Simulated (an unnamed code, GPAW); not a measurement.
# Geometry or basis: what sets the conductance of pentane-1,5-dithiol between two Pt chains

How well does pentane-1,5-dithiol between two Pt chains conduct once its atoms have relaxed, and how much do cheaper levels lose?

Program: GPAW 26.7.0 and the unnamed code. Level of theory: unnamed-code plane waves; relaxation of the junction with the lead ends held, in the first sound run; inputs show where later runs differ. Results are calculated unless marked as measured.

## Step 1: The structure

The cell holds 33 atoms: 16 Pt, 2 S, 10 H and 5 C. Cell: a = 11.977 Å, b = 12.432 Å, c = 44.441 Å, α = 90.0°, β = 90.0°, γ = 90.0°. Regions: left lead, 8 atoms (8 Pt); channel, 17 atoms (2 S, 10 H and 5 C); right lead, 8 atoms (8 Pt). Vacuum lies along a and b. The structure is stacked along c, and the current runs across the ab planes.

## Step 2: Relaxing the atoms

Transmission follows bond lengths closely, so the atoms between the held lead ends are relaxed first, from a slightly shaken start that lets symmetry break.

input.yaml

```yaml
crystal:
  lattice:
    - [11.9774538301, 0.0, 0.0]
    - [0.0, 12.4316145545, 0.0]
    - [0.0, 0.0, 44.4410347552]
  atoms:
    - { symbol: Pt, position: [0.5, 0.5, 0.0270020715] }
    - { symbol: Pt, position: [0.5, 0.5, 0.0810062146] }
    - { symbol: Pt, position: [0.5, 0.5, 0.1350103577] }
    - { symbol: Pt, position: [0.5, 0.5, 0.1890145008] }
    - { symbol: Pt, position: [0.5, 0.5, 0.2430186439] }
    - { symbol: Pt, position: [0.5, 0.5, 0.297022787] }
    - { symbol: Pt, position: [0.5009977996, 0.4986417935, 0.3514244242] }
    - { symbol: Pt, position: [0.5001054935, 0.4962090994, 0.405707242] }
    - { symbol: S, position: [0.5884076939, 0.3336811641, 0.4109235763] }
    - { symbol: H, position: [0.7290442542, 0.4013579658, 0.4422656026] }
    - { symbol: H, position: [0.7308998838, 0.2579156216, 0.443012503] }
    - { symbol: C, position: [0.6756505892, 0.3299255759, 0.4434237023] }
    - { symbol: C, position: [0.603530196, 0.3310026846, 0.4712165909] }
    - { symbol: H, position: [0.5493633403, 0.4009421844, 0.4711254362] }
    - { symbol: H, position: [0.5501588952, 0.2620272659, 0.4707701333] }
    - { symbol: H, position: [0.728685347, 0.4084270783, 0.4989785667] }
    - { symbol: C, position: [0.6762561175, 0.3346256725, 0.4998807255] }
    - { symbol: H, position: [0.7300081553, 0.2601028752, 0.5010428764] }
    - { symbol: H, position: [0.5520776205, 0.2596980363, 0.5281297585] }
    - { symbol: H, position: [0.5483326516, 0.4025686188, 0.5285187198] }
    - { symbol: C, position: [0.5995383167, 0.3342614094, 0.5282562386] }
    - { symbol: C, position: [0.6745886546, 0.3338380048, 0.5573159599] }
    - { symbol: H, position: [0.7258886754, 0.263335018, 0.5577589112] }
    - { symbol: H, position: [0.7280843419, 0.4076607952, 0.5567587496] }
    - { symbol: S, position: [0.5872870218, 0.3331075285, 0.5898572966] }
    - { symbol: Pt, position: [0.503488298, 0.5004778487, 0.596129695] }
    - { symbol: Pt, position: [0.497359675, 0.4977087612, 0.6498747453] }
    - { symbol: Pt, position: [0.5, 0.5, 0.702977213] }
    - { symbol: Pt, position: [0.5, 0.5, 0.7569813561] }
    - { symbol: Pt, position: [0.5, 0.5, 0.8109854992] }
    - { symbol: Pt, position: [0.5, 0.5, 0.8649896423] }
    - { symbol: Pt, position: [0.5, 0.5, 0.9189937854] }
    - { symbol: Pt, position: [0.5, 0.5, 0.9729979285] }
kpoints:
  mp_grid: { grid: [1, 1, 2] }
hamiltonian:
  xc: pbe
scf:
  occupations: { method: fermi_dirac, width: 0.1 }
relax:
  f_tol: 0.03
  max_steps: 80
  constraints: [{ sites: [0, 1, 2, 3, 4, 5, 27, 28, 29, 30, 31, 32] }]
```

On the command line:

```
$ dft run input.yaml --threads 4 --pin off --max-ram 8192MiB --backend cpu --events-out ev --progress --plain --runs-dir out
```

Numbers of over 12 decimals in the logs are rounded to 6 here.

What it wrote:

```text
Engine: dft, aarch64-unknown-linux-gnu
Pseudopotentials: kind: paw
Pseudopotential: Pt, paw, valence charge 18, recommended cutoff 420 eV (normal), Pt.paw
Pseudopotential: S, paw, valence charge 6, recommended cutoff 420 eV (normal), S.paw
Pseudopotential: H, paw, valence charge 1, recommended cutoff 420 eV (normal), H.paw
Pseudopotential: C, paw, valence charge 4, recommended cutoff 420 eV (normal), C.paw
Functional definition: PBE
  parameter kappa = 0.804
  parameter beta = 0.066725
  exchange = pbe_x(kappa = kappa, mu = beta*pi^2/3)
  correlation = pbe_c(beta = beta)
Crystal: 33 atoms, lattice volume = 6617.230 Å³
Basis set: ecut = 420 eV, 129229 PW (Γ), exchange–correlation on 162×180×600 points (8 copies of the dense FFT grid, shifted against one another)
Bands: 198, of which v1, the nominal top of the filled ones, is band 165 counted from 1 (164 counted from 0)
Symmetry: 1 space group operations
Space group: P1 (ITA 1), of the structure as read, at distance tolerance 1.9e-4 Å
k-points: 2
Non-local potential: Pt, projectors of the file, l = 0: 3, l = 1: 2, l = 2: 2, l = 3: 1
Non-local potential: S, projectors of the file, l = 0: 2, l = 1: 2, l = 2: 2
Non-local potential: H, projectors of the file, l = 0: 2, l = 1: 1
Non-local potential: C, projectors of the file, l = 0: 2, l = 1: 2, l = 2: 1
PAW form: soft (Blöchl's): semilocal exchange-correlation on the pseudo side does not see the compensation charge
PAW one-centre angular grid: Pt, 590 points (default); XC on 64 Gauss nodes
PAW one-centre angular grid: S, 110 points (default); XC on 64 Gauss nodes
PAW one-centre angular grid: H, 110 points (default); XC on 64 Gauss nodes
PAW one-centre angular grid: C, 110 points (default); XC on 64 Gauss nodes
Initial density: superposition of atomic densities (neutral atoms: chi_scale 0, normalization atom), corrected by the library's trained network
Initial wavefunctions: pseudopotential atomic-orbital guess
Functional: x = pbe(κ = 0.804, μ = 0.219515), c = pbe(β = 0.066725)
SCF iter   1: F=—  HF=-203548.061960 eV  |F-HF|=—  |Δ(HF+E_count)|=         —  Δρ=1.27e-2  dr2=1.12e2  ethr=1.77e-3  ⟨swp⟩=8.0  Hψ=1555  notcnv=0  defer=20
preconditioner: auto → LDOS  [metal: Δε(μ)=0.031 eV  Ē_g=5.724 eV  σ=0.100 eV  W_gap=0.08  n_scr=510 (ndim 8)  ℏωp=6.5 eV  f_vac=0.843  D(μ)=32.89/eV (n_scr^D=92)  β→1.0]
SCF iter   2: F=—  HF=-203546.473221 eV  |F-HF|=—  |Δ(HF+E_count)|=    1.59e0  Δρ=6.82e-3  dr2=7.70e0  ethr=1.77e-3  ⟨swp⟩=4.0  Hψ=498  notcnv=0  defer=23
SCF iter   3: F=—  HF=-203546.348439 eV  |F-HF|=—  |Δ(HF+E_count)|=   1.25e-1  Δρ=1.89e-3  dr2=8.13e-1  ethr=1.77e-3  ⟨swp⟩=2.0  Hψ=477  notcnv=0  defer=23
SCF iter   4: F=—  HF=-203546.334503 eV  |F-HF|=—  |Δ(HF+E_count)|=   1.39e-2  Δρ=6.73e-4  dr2=6.72e-2  ethr=2.46e-4  ⟨swp⟩=2.0  Hψ=609  notcnv=0  defer=23
SCF iter   5: F=—  HF=-203546.335079 eV  |F-HF|=—  |Δ(HF+E_count)|=   5.76e-4  Δρ=3.53e-4  dr2=1.79e-2  ethr=2.04e-5  ⟨swp⟩=2.0  Hψ=574  notcnv=0  defer=23
SCF iter   6: F=—  HF=-203546.335408 eV  |F-HF|=—  |Δ(HF+E_count)|=   3.29e-4  Δρ=1.66e-4  dr2=4.84e-3  ethr=5.44e-6  ⟨swp⟩=2.0  Hψ=596  notcnv=0  defer=23
SCF iter   7: F=—  HF=-203546.335662 eV  |F-HF|=—  |Δ(HF+E_count)|=   2.54e-4  Δρ=7.73e-5  dr2=9.81e-4  ethr=1.47e-6  ⟨swp⟩=1.5  Hψ=453  notcnv=0  defer=23
SCF iter   8: F=—  HF=-203546.335766 eV  |F-HF|=—  |Δ(HF+E_count)|=   1.04e-4  Δρ=3.35e-5  dr2=1.74e-4  ethr=2.97e-7  ⟨swp⟩=2.0  Hψ=505  notcnv=0  defer=23
SCF iter   9: F=—  HF=-203546.335854 eV  |F-HF|=—  |Δ(HF+E_count)|=   8.80e-5  Δρ=1.30e-5  dr2=2.69e-5  ethr=5.27e-8  ⟨swp⟩=2.0  Hψ=563  notcnv=0  defer=23
SCF iter  10: F=-203546.335879 eV  HF=-203546.335872 eV  |F-HF|=7.01e-6  |Δ(HF+E_count)|=   1.86e-5  Δρ=7.54e-6  dr2=8.03e-6  ethr=6.82e-9  ⟨swp⟩=4.0  Hψ=1224  notcnv=0
SCF 1 converged in 10 iterations: F = -203546.335879 eV  dr2 = 8.03e-6
  greatest PAW one-centre occupation: 1.000 electrons in one spin orbital (limit 2), on the Pt atom at site 27 (counted from 0), in its partial waves of l = 0
relax step   1: F+E_penalty+E_count = -203546.33587923 eV  Δ(F+E_penalty+E_count) = +0.000e0 eV  max|allowed force component| = 2.992e0 eV/Å  Δτ_max = 0.0000 Å  (10 SCF iters, dr2 threshold 2.25e-5 eV, accepted)
Initial density: handed on by an earlier stage of this run
Initial wavefunctions: those handed on with the density
iter 1 solved again at ethr=1.62e-3 eV; its pass at ethr=3.10e-3 eV (dr2=5.34e0 eV) is discarded
SCF iter   1: F=—  HF=-203547.162856 eV  |F-HF|=—  |Δ(HF+E_count)|=         —  Δρ=5.30e-3  dr2=4.53e0  ethr=1.62e-3  ⟨swp⟩=1.0  Hψ=1470  notcnv=0  defer=20
preconditioner: auto → LDOS  [metal: Δε(μ)=0.068 eV  Ē_g=5.732 eV  σ=0.100 eV  W_gap=0.17  n_scr=510 (ndim 8)  ℏωp=6.5 eV  f_vac=0.845  D(μ)=31.72/eV (n_scr^D=92)  β→1.0]
SCF iter   2: F=—  HF=-203547.011854 eV  |F-HF|=—  |Δ(HF+E_count)|=   1.51e-1  Δρ=2.02e-3  dr2=3.66e-1  ethr=1.37e-3  ⟨swp⟩=2.0  Hψ=616  notcnv=0  defer=20
SCF iter   3: F=—  HF=-203547.008627 eV  |F-HF|=—  |Δ(HF+E_count)|=   3.23e-3  Δρ=9.43e-4  dr2=1.12e-1  ethr=1.11e-4  ⟨swp⟩=2.0  Hψ=704  notcnv=0  defer=20
SCF iter   4: F=—  HF=-203546.989363 eV  |F-HF|=—  |Δ(HF+E_count)|=   1.93e-2  Δρ=2.63e-4  dr2=9.54e-3  ethr=3.41e-5  ⟨swp⟩=3.0  Hψ=658  notcnv=0  defer=20
SCF iter   5: F=—  HF=-203546.991641 eV  |F-HF|=—  |Δ(HF+E_count)|=   2.28e-3  Δρ=1.30e-4  dr2=2.52e-3  ethr=2.89e-6  ⟨swp⟩=2.0  Hψ=480  notcnv=0  defer=20
SCF iter   6: F=—  HF=-203546.992634 eV  |F-HF|=—  |Δ(HF+E_count)|=   9.93e-4  Δρ=6.93e-5  dr2=6.71e-4  ethr=7.64e-7  ⟨swp⟩=2.0  Hψ=559  notcnv=0  defer=20
SCF iter   7: F=—  HF=-203546.992922 eV  |F-HF|=—  |Δ(HF+E_count)|=   2.88e-4  Δρ=2.87e-5  dr2=1.15e-4  ethr=2.03e-7  ⟨swp⟩=2.0  Hψ=386  notcnv=0  defer=20
SCF iter   8: F=-203546.992991 eV  HF=-203546.992982 eV  |F-HF|=9.45e-6  |Δ(HF+E_count)|=   5.96e-5  Δρ=1.28e-5  dr2=2.33e-5  ethr=3.03e-8  ⟨swp⟩=3.0  Hψ=1290  notcnv=0
SCF 2 converged in 8 iterations: F = -203546.992991 eV  dr2 = 2.33e-5
  greatest PAW one-centre occupation: 1.000 electrons in one spin orbital (limit 2), on the Pt atom at site 5 (counted from 0), in its partial waves of l = 0
relax step   2: F+E_penalty+E_count = -203546.99299112 eV  Δ(F+E_penalty+E_count) = -6.571e-1 eV  max|allowed force component| = 1.028e0 eV/Å  Δτ_max = 0.1992 Å  (8 SCF iters, dr2 threshold 1.00e-4 eV, accepted)
iter 1 solved again at ethr=1.34e-4 eV; its pass at ethr=3.10e-3 eV (dr2=4.42e-1 eV) is discarded
SCF iter   1: F=—  HF=-203547.110037 eV  |F-HF|=—  |Δ(HF+E_count)|=         —  Δρ=2.27e-3  dr2=4.13e-1  ethr=1.34e-4  ⟨swp⟩=1.0  Hψ=1471  notcnv=0  defer=15
[...]
relax step  50: F+E_penalty+E_count = -203548.58929545 eV  Δ(F+E_penalty+E_count) = -4.947e-7 eV  max|allowed force component| = 2.287e-2 eV/Å  Δτ_max = 0.0000 Å  (4 SCF iters, accepted)
relax step  51: F+E_penalty+E_count = -203548.59022149 eV  Δ(F+E_penalty+E_count) = -9.260e-4 eV  max|allowed force component| = 4.807e-2 eV/Å  Δτ_max = 0.1131 Å  (11 SCF iters, accepted)
relax step  52: F+E_penalty+E_count = -203548.59079072 eV  Δ(F+E_penalty+E_count) = -5.692e-4 eV  max|allowed force component| = 5.592e-2 eV/Å  Δτ_max = 0.0692 Å  (8 SCF iters, dr2 threshold 2.31e-6 eV, accepted)
relax step  53: F+E_penalty+E_count = -203548.59156967 eV  Δ(F+E_penalty+E_count) = -7.789e-4 eV  max|allowed force component| = 3.927e-2 eV/Å  Δτ_max = 0.0407 Å  (7 SCF iters, dr2 threshold 3.13e-6 eV, accepted)
SCF iter   1: F=—  HF=-203548.603303 eV  |F-HF|=—  |Δ(HF+E_count)|=         —  Δρ=1.54e-3  dr2=7.07e-2  ethr=2.09e-4  ⟨swp⟩=4.0  Hψ=923  notcnv=0  defer=27
preconditioner: auto → LDOS  [metal: Δε(μ)=0.001 eV  Ē_g=5.738 eV  σ=0.100 eV  W_gap=0.00  n_scr=510 (ndim 8)  ℏωp=6.5 eV  f_vac=0.845  D(μ)=32.45/eV (n_scr^D=92)  β→1.0]
SCF iter   2: F=—  HF=-203548.594246 eV  |F-HF|=—  |Δ(HF+E_count)|=   9.06e-3  Δρ=3.78e-4  dr2=1.35e-2  ethr=2.14e-5  ⟨swp⟩=3.0  Hψ=714  notcnv=0  defer=27
SCF iter   3: F=—  HF=-203548.591779 eV  |F-HF|=—  |Δ(HF+E_count)|=   2.47e-3  Δρ=1.73e-4  dr2=3.70e-3  ethr=4.10e-6  ⟨swp⟩=3.0  Hψ=689  notcnv=0  defer=27
SCF iter   4: F=—  HF=-203548.591139 eV  |F-HF|=—  |Δ(HF+E_count)|=   6.39e-4  Δρ=6.09e-5  dr2=4.58e-4  ethr=1.12e-6  ⟨swp⟩=2.0  Hψ=576  notcnv=0  defer=27
SCF iter   5: F=—  HF=-203548.591243 eV  |F-HF|=—  |Δ(HF+E_count)|=   1.03e-4  Δρ=3.61e-5  dr2=1.78e-4  ethr=1.39e-7  ⟨swp⟩=2.0  Hψ=552  notcnv=0  defer=27
SCF iter   6: F=—  HF=-203548.591389 eV  |F-HF|=—  |Δ(HF+E_count)|=   1.47e-4  Δρ=1.95e-5  dr2=4.91e-5  ethr=5.39e-8  ⟨swp⟩=2.0  Hψ=534  notcnv=0  defer=27
SCF iter   7: F=—  HF=-203548.592505 eV  |F-HF|=—  |Δ(HF+E_count)|=   1.12e-3  Δρ=7.01e-6  dr2=6.31e-6  ethr=1.49e-8  ⟨swp⟩=2.5  Hψ=562  notcnv=0  defer=27
SCF iter   8: F=—  HF=-203548.592515 eV  |F-HF|=—  |Δ(HF+E_count)|=   9.37e-6  Δρ=3.25e-6  dr2=1.53e-6  ethr=1.91e-9  ⟨swp⟩=2.0  Hψ=554  notcnv=0  defer=27
SCF iter   9: F=—  HF=-203548.592517 eV  |F-HF|=—  |Δ(HF+E_count)|=   2.56e-6  Δρ=1.42e-6  dr2=3.39e-7  ethr=4.62e-10  ⟨swp⟩=2.0  Hψ=574  notcnv=0  defer=27
SCF iter  10: F=-203548.592518 eV  HF=-203548.592518 eV  |F-HF|=3.03e-7  |Δ(HF+E_count)|=   8.12e-7  Δρ=7.70e-7  dr2=8.02e-8  ethr=3.03e-11  ⟨swp⟩=4.0  Hψ=1258  notcnv=0
SCF 54 converged in 10 iterations: F = -203548.592518 eV  dr2 = 8.02e-8
relax step  54: F+E_penalty+E_count = -203548.59251836 eV  Δ(F+E_penalty+E_count) = -9.487e-4 eV  max|allowed force component| = 2.567e-2 eV/Å  Δτ_max = 0.0637 Å  (10 SCF iters, accepted)
SCF converged after 10 iterations
Free energy (F): -203548.592518 eV
Harris-Foulkes:  -203548.592518 eV  (|F-HF|=3.03e-7)
Internal energy: -203547.517039 eV  (E = F + TS)
E sigma→0 (E₀):  -203548.054778 eV
Entropy (-TS):   -1.075480 eV (-32.590 meV/atom)
Fermi energy:    -4.488990 eV
--- Per-component energies (eV) ---
  E_band       = -10154.495800
  E_kinetic    = 10986.056908
  E_local      = -122878.013148  (includes V_loc(G=0)·N_el)
  E_nonlocal   = 3438.359563
  E_hartree    = 54187.409446
  E_xc         = -4666.345475
  E_vxc        = -5365.335440  (∫ρ·V_xc dr)
  E_paw        = -152987.050824  (= ΣΔE_a)
  E_vpaw       = -4710.369317  (= ΣTr[D̂ρ^β])
  E_aug_tail   = -0.010614  (compensation charges beyond the density's cutoff)
  E_ewald      = 8372.077105
  E_smearing   = -1.075480  (= −TS)
  E_closure    = 0.000000  (closes the sum)
  Σ components = -203548.592518   (vs F -203548.592518, Δ=0.00e0)
--- Forces (eV/Å), atoms counted from 1 ---
  atom   1  Pt    -0.00696703    -0.01385629    -0.03006207
  atom   2  Pt    -0.03566751     0.01984923     0.01982076
  atom   3  Pt    -0.02405762     0.02491397     0.03808754
  atom   4  Pt     0.04361872    -0.02195672     0.10732591
  atom   5  Pt     0.11213746    -0.08882301    -0.32431733
  atom   6  Pt    -0.09980387     0.06924223    -0.46385725
  atom   7  Pt    -0.00351329     0.00169296    -0.00226492
  atom   8  Pt     0.00392897     0.00006962     0.00628504
  atom   9  S     -0.00434086     0.00528317     0.00850623
  atom  10  H      0.00265382    -0.00460765     0.00044594
  atom  11  H     -0.00028588    -0.00450762    -0.00295429
  atom  12  C     -0.00678609    -0.00249411    -0.00119797
  atom  13  C      0.00382299    -0.00489299    -0.00214574
  atom  14  H      0.00559569     0.00436238     0.00230980
  atom  15  H     -0.00680242     0.00874833    -0.00037467
  atom  16  H      0.00680873    -0.00912058     0.00181743
  atom  17  C     -0.00413933     0.00219816    -0.00309321
  atom  18  H     -0.00795313    -0.00493456    -0.00079607
  atom  19  H     -0.00637743     0.00864867    -0.00128501
  atom  20  H      0.00796724     0.00401390     0.00140574
  atom  21  C      0.00327725    -0.00173126     0.00036435
  atom  22  C     -0.00901016    -0.01228889     0.01429595
  atom  23  H     -0.00800073    -0.00487721    -0.00033358
  atom  24  H      0.00707272    -0.01046229     0.00044015
  atom  25  S      0.00671399     0.02566582    -0.01789378
  atom  26  Pt     0.00719458    -0.00614374     0.00117980
  atom  27  Pt    -0.00568062     0.00414488    -0.00268561
  atom  28  Pt    -0.03717366     0.12730051     0.48776002
  atom  29  Pt     0.03745242    -0.14221616     0.28752288
  atom  30  Pt     0.02103478    -0.04673643    -0.10212185
  atom  31  Pt    -0.01544188     0.03268953    -0.03415201
  atom  32  Pt     0.00110175     0.04280433    -0.01498708
  atom  33  Pt     0.01162211    -0.00203426     0.02696779
  max |Σ_I F_I| component: 5.61e-5 eV/Å
--- Relaxed structure (54 steps of the walk, 53 accepted, 0 SCFs on fresh bases) ---
  F+E_penalty+E_count = -203548.59251836 eV   max|allowed force component| = 2.567e-2 eV/Å
  atoms:
    - { symbol: Pt, position: [0.5, 0.500000, 0.0270020715] }
    - { symbol: Pt, position: [0.5, 0.500000, 0.081006] }
    - { symbol: Pt, position: [0.5, 0.500000, 0.1350103577] }
    - { symbol: Pt, position: [0.5, 0.500000, 0.189015] }
    - { symbol: Pt, position: [0.5, 0.500000, 0.2430186439] }
    - { symbol: Pt, position: [0.5, 0.500000, 0.297022787] }
    - { symbol: Pt, position: [0.626344, 0.404958, 0.328475] }
    - { symbol: Pt, position: [0.573537, 0.302662, 0.371535] }
    - { symbol: S, position: [0.665078, 0.250300, 0.410156] }
    - { symbol: H, position: [0.567160, 0.391412, 0.437830] }
    - { symbol: H, position: [0.713184, 0.389011, 0.445662] }
    - { symbol: C, position: [0.638332, 0.338900, 0.442693] }
    - { symbol: C, position: [0.617168, 0.268341, 0.470363] }
    - { symbol: H, position: [0.540936, 0.220686, 0.466626] }
    - { symbol: H, position: [0.685870, 0.210056, 0.472903] }
    - { symbol: H, position: [0.539821, 0.395182, 0.496634] }
    - { symbol: C, position: [0.605300, 0.333705, 0.499492] }
    - { symbol: H, position: [0.683501, 0.377529, 0.504037] }
    - { symbol: H, position: [0.640664, 0.198970, 0.529033] }
    - { symbol: H, position: [0.497479, 0.218790, 0.521605] }
    - { symbol: C, position: [0.576171, 0.261427, 0.526359] }
    - { symbol: C, position: [0.564386, 0.324064, 0.555840] }
    - { symbol: H, position: [0.643960, 0.360744, 0.562658] }
    - { symbol: H, position: [0.501302, 0.387720, 0.554139] }
    - { symbol: S, position: [0.523075, 0.228505, 0.585613] }
    - { symbol: Pt, position: [0.463636, 0.313224, 0.624308] }
    - { symbol: Pt, position: [0.555094, 0.358863, 0.670235] }
    - { symbol: Pt, position: [0.5, 0.500000, 0.702977] }
    - { symbol: Pt, position: [0.5, 0.500000, 0.7569813561] }
    - { symbol: Pt, position: [0.5, 0.500000, 0.8109854992] }
    - { symbol: Pt, position: [0.5, 0.500000, 0.8649896423] }
    - { symbol: Pt, position: [0.5, 0.500000, 0.9189937854] }
    - { symbol: Pt, position: [0.5, 0.500000, 0.9729979285] }
```

It took 46 min on 4 threads of Arm Neoverse V2, shared host; peak memory 7.3 GiB.

Step by step (22 of 54):

```tsv
step	energy less that of the first step (eV)	largest force component (eV/Å)
1	0.0000	2.9924
4	-0.8019	0.1950
6	-1.0884	0.3772
9	-1.5549	0.2071
11	-1.7292	0.2329
14	-1.9154	0.1859
16	-2.0050	0.1210
19	-2.0802	0.2052
21	-2.1043	0.2212
24	-2.1395	0.1961
26	-2.1538	0.1579
29	-2.1805	0.1958
31	-2.2053	0.1475
34	-2.2265	0.0189
36	-2.2340	0.0640
39	-2.2404	0.0911
41	-2.2443	0.0554
44	-2.2473	0.0728
46	-2.2502	0.0453
49	-2.2534	0.0229
51	-2.2543	0.0481
54	-2.2566	0.0257
```

Relaxation step 42 was tried and not accepted.

The atoms that moved most (Å):

```tsv
atom	dx	dy	dz	length
Pt8	0.880	-2.406	-1.519	2.978
H24	-2.716	-0.248	-0.116	2.730
Pt26	-0.477	-2.328	1.252	2.686
H20	-0.609	-2.285	-0.307	2.384
H16	-2.262	-0.165	-0.104	2.270
H14	-0.101	-2.241	-0.200	2.252
Pt7	1.501	-1.165	-1.020	2.157
Pt27	0.692	-1.726	0.905	2.068
```

Numbers from this step:

- free energy: -203548.5925 eV
- smearing term TS: 1.075 eV
- symmetry operations: 1

The relaxation lowered the energy of the cell by 2.26 eV.

[end of part 1 of 4]

[Logs are printed without paths, hosts, clocks, repeated set-up lines and the standing remarks that a program may print on its own settings, such as how far it seeks lower states.]

[Hosts, paths, dates, database ids (printed as entryN), source tags and the programs' standing remarks are cut or masked in the printed files.]
